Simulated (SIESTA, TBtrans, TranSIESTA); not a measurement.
# Green-function transport: Rh chain with one Se atom in line, part 4 of 4

Aim: how much does the transmission of Rh chain with one Se atom in line hang on the level of theory, and what does each level cost? The current runs along the third cell vector; the first and last atoms are layers of the leads.

SIESTA 5.4.2, TranSIESTA 5.4.2 and TBtrans 5.4.2; PBE, numerical atomic orbitals (DZP), PseudoDojo norm-conserving files converted to PSML; other levels are named step by step (the session's first sound run).

So far, conductance (G₀): step 4 (transmission at zero bias, case PBE, DZP) 2.79; step 6 (transmission at zero bias, case basis TZP, energy shift 0.002 Ry) 2.75; step 8 (transmission at zero bias, case basis SZP) 2.77; step 10 (transmission at zero bias, case basis TZP) 2.79; step 12 (transmission at zero bias, case energy shift 0.02 Ry) 2.80.

### 14. The junction at zero bias

This step: PBE, numerical atomic orbitals (DZP), PseudoDojo norm-conserving files converted to PSML; open system by non-equilibrium Green functions (TranSIESTA 5.4.2).

Changed here: weight 0.2, history 6. The mixing changes the road to self-consistency and should leave the result alone.

Contents of DEV.fdf:

```
SystemLabel DEV
NumberOfAtoms 13
NumberOfSpecies 2
%block ChemicalSpeciesLabel
  1 45 Rh
  2 34 Se
%endblock ChemicalSpeciesLabel
LatticeConstant 1.0 Ang
%block LatticeVectors
  9.000000 0.000000 0.000000
  0.000000 9.000000 0.000000
  0.000000 0.000000 29.851400
%endblock LatticeVectors
AtomicCoordinatesFormat Ang
%block AtomicCoordinatesAndAtomicSpecies
  4.500000 4.500000 1.150000 1
  4.500000 4.500000 3.450000 1
  4.500000 4.500000 5.750000 1
  4.500000 4.500000 8.050000 1
  4.500000 4.500000 10.350000 1
  4.500000 4.500000 12.650000 1
  4.500000 4.500000 14.925700 2
  4.500000 4.500000 17.201400 1
  4.500000 4.500000 19.501400 1
  4.500000 4.500000 21.801400 1
  4.500000 4.500000 24.101400 1
  4.500000 4.500000 26.401400 1
  4.500000 4.500000 28.701400 1
%endblock AtomicCoordinatesAndAtomicSpecies
XC.Functional GGA
XC.Authors PBE
PAO.BasisSize DZP
PAO.EnergyShift 0.01 Ry
PAO.SplitNorm 0.15
Mesh.Cutoff 300 Ry
ElectronicTemperature 300 K
Spin non-polarized
MaxSCFIterations 200
SCF.MustConverge true
SCF.DM.Tolerance 0.002
SCF.H.Tolerance 0.03 eV
TS.SCF.DM.Tolerance 0.0001
TS.SCF.H.Tolerance 2.205e-04 Ry
SCF.Mixer.Method Pulay
SCF.Mixer.Weight 0.2
SCF.Mixer.History 6
WriteMullikenPop 1
%block kgrid.MonkhorstPack
  1 0 0 0.0
  0 1 0 0.0
  0 0 6 0.0
%endblock kgrid.MonkhorstPack
%block TS.Elecs
  Left
  Right
%endblock TS.Elecs
%block TS.Elec.Left
  HS ELEC.TSHS
  DM-init bulk
  chemical-potential Left
  semi-inf-direction -A3
  electrode-position 1
  bulk true
  Eta 0.0001 eV
  Out-of-core true
  tbt.Out-of-core false
%endblock TS.Elec.Left
%block TS.Elec.Right
  HS ELEC.TSHS
  DM-init bulk
  chemical-potential Right
  semi-inf-direction +A3
  electrode-position end -1
  bulk true
  Eta 0.0001 eV
  Out-of-core true
  tbt.Out-of-core false
%endblock TS.Elec.Right
%block TS.ChemPots
  Left
  Right
%endblock TS.ChemPots
%block TS.ChemPot.Left
  mu V/2
  contour.eq
    begin
      C-Left
      T-Left
    end
%endblock TS.ChemPot.Left
%block TS.Contour.C-Left
  part circle
  from -100.0 eV + V/2 to -10 kT + V/2
  points 40
  method g-legendre
%endblock TS.Contour.C-Left
%block TS.Contour.T-Left
  part tail
  from prev to inf
  points 10
  method g-fermi
%endblock TS.Contour.T-Left
%block TS.ChemPot.Right
  mu -V/2
  contour.eq
    begin
      C-Right
      T-Right
    end
%endblock TS.ChemPot.Right
%block TS.Contour.C-Right
  part circle
  from -100.0 eV - V/2 to -10 kT - V/2
  points 40
  method g-legendre
%endblock TS.Contour.C-Right
%block TS.Contour.T-Right
  part tail
  from prev to inf
  points 10
  method g-fermi
%endblock TS.Contour.T-Right
TS.Elecs.Neglect.Principal true
TS.Contours.Eq.Pole 2.5 eV
%block TS.Contours.nEq
  neq
%endblock TS.Contours.nEq
%block TS.Contour.nEq.neq
  part line
  from -|V|/2 - 5 kT to |V|/2 + 5 kT
  delta 0.02 eV
  method mid-rule
%endblock TS.Contour.nEq.neq
SaveElectrostaticPotential true
DM.UseSaveDM true
SolutionMethod transiesta
TS.Voltage 0 eV
TS.SCF.dQ.Converge false
TS.Contours.nEq.Eta 0.005 eV
```

Run with:

```sh
$ OMP_NUM_THREADS=1 mpirun -n 2 siesta DEV.fdf > dzp.v0.scf0.out
```

The program printed:

```text
[set-up: chosen lines alone; mixer, timer, moment and ruler lines and repeats of a warning are left out throughout]
                           *  WELCOME TO SIESTA  *
reinit: Reading from file DEV.fdf
reinit: System Label: DEV
Semicore shell(s) with  8 electrons included in the valence for Rh
Semicore shell(s) with 10 electrons included in the valence for Se
# WARNING: This information might be incomplete!
siesta: System type = chain
initatomlists: Number of atoms, orbitals, and projectors:     13   246   234
redata: Spin configuration                          = none
redata: Mesh Cutoff                                 =   300.0000 Ry
redata: Max. number of SCF Iter                     =      200
Total number of electrons:   220.000000
siesta: k-grid: Number of k-points = 4
ts: Voltage                                         =    0.0000 Volts
ts: Electronic temperature                          =  300.000000 K
ts: Solution method                                 =    BTD
ts:           >> Electrodes <<
ts: >> Left
ts:   Semi-infinite direction for electrode         = negative wrt. E3
ts:   Chemical shift                                =    0.000000 eV
ts:   Electronic temperature                        =  300.000000 K
ts:   Bulk H, S in electrode region                 =    T
ts: >> Right
ts:   Semi-infinite direction for electrode         = positive wrt. E3
ts:   Chemical shift                                =    0.000000 eV
ts:   Electronic temperature                        =  300.000000 K
ts:   Bulk H, S in electrode region                 =    T
ts:            >> Residual contour <<
ts:    Number of poles                              =   16
ts:          >> Equilibrium contour <<
 Left principal cell is perfect!
 Right principal cell is perfect!
Attempting to read DM, EDM from TSDE file... Failed...
Attempting to read DM from file... Failed...
transiesta: Initialization run using siesta
InitMesh: MESH = 96 x 96 x 320 = 2949120
InitMesh: Mesh cutoff (required, used) =   300.000   314.456 Ry
[...]
iscf     Eharris(eV)        E_KS(eV)     FreeEng(eV)     dDmax    Ef(eV) dHmax(eV)
   scf:    1   -41304.333440   -41465.510566   -41465.683068  1.100284 -1.965898 18.845959
   scf:    2   -36955.756533   -40083.259540   -40083.306639  2.642706 -2.477550229.442413
   scf:    3   -41338.893818   -40772.354366   -40772.378282  0.523365 -3.062137167.335216
   scf:    4   -40635.090219   -41175.033774   -41175.082066  1.827510 -3.375440 90.039723
   scf:    5   -39663.513844   -41062.890132   -41062.959592  1.502345 -5.066789111.016298
[... further lines left out ...]
   scf:  196   -38090.421645   -40506.322724   -40506.337877  2.183412 -3.954764169.991313
   scf:  197   -37220.513986   -40262.495966   -40262.514096  2.189183 -3.952162182.106108
   scf:  198   -39964.097327   -41053.245889   -41053.351608  2.088984 -4.099720127.561509
   scf:  199   -39543.461999   -40943.261698   -40943.323532  1.927018 -3.804160124.662284
   scf:  200   -39456.697951   -40796.614703   -40796.654001  1.946960 -4.869008117.255347
SCF_NOT_CONV: SCF did not converge in maximum number of steps (required).
[...]
Stopping Program from Node:    1
```

Wall time 5.2 min (2 MPI ranks of Arm Neoverse V1, shared host); peak memory 0.81 GiB.

The run stopped without converging, so none of its numbers is a property of the system.

The cycle did not settle within its cap; gentler mixing or a higher electronic temperature are the usual first tries.

### 15. Results

```yaml
conductance_pbe_dzp: 2.79 G₀
conductance_basis_tzp_energy_shift_0p002_ry: 2.75 G₀
conductance_basis_szp: 2.77 G₀
conductance_basis_tzp: 2.79 G₀
conductance_energy_shift_0p02_ry: 2.80 G₀
```

The conductance is 2.79 G0 by PBE, DZP and spans 2.75 (basis TZP, energy shift 0.002 Ry) to 2.80 G0 (energy shift 0.02 Ry) over the 5 levels of the ladder counted here; side tests aren't counted. So the choice hardly matters here. In the case PBE, DZP the junction passes 53 % of what the lead's channels allow (their thermal mean is 5.23). Among rungs that give a conductance the cost spans 3.3 to 4.8 core-minutes on shared hosts, where costs within about 30 % count as alike and the number of cycles enters too; among the ladder's rungs the cheapest within 10 % of the conductance by PBE, DZP is basis SZP, energy shift 0.02 Ry or PBE, DZP, a match at the Fermi level that need not hold over the whole curve. The geometry stands as built, unrelaxed; at zero bias the first case bears forces up to 1.2 eV/Å on atoms away from the electrode layers. No spin polarisation was allowed, although thin structures of Rh can carry moments. A band edge of the lead lies within 0.04 eV of the Fermi level in the cases PBE, DZP, basis TZP, energy shift 0.002 Ry and basis TZP, so small shifts move those values. The leads are evenly spaced chains of single atoms, an idealisation: real ones can dimerise or buckle, and some carry moments. Of the session's 18 records, 5 are not shown: repeated electrode runs and relaxations, cycles of the same form as earlier ones, some side tests of settings, or summaries that rest on unsound runs.

[Logs are printed without paths, hosts, clocks, repeated set-up lines and the standing remarks that a program may print on its own settings, such as how far it seeks lower states.]

[Hosts, paths, dates, database ids (printed as entryN), source tags and the programs' standing remarks are cut or masked in the printed files.]

[The hand estimate by Mott's formula is printed only where it lies within 25 % of the full integral.]
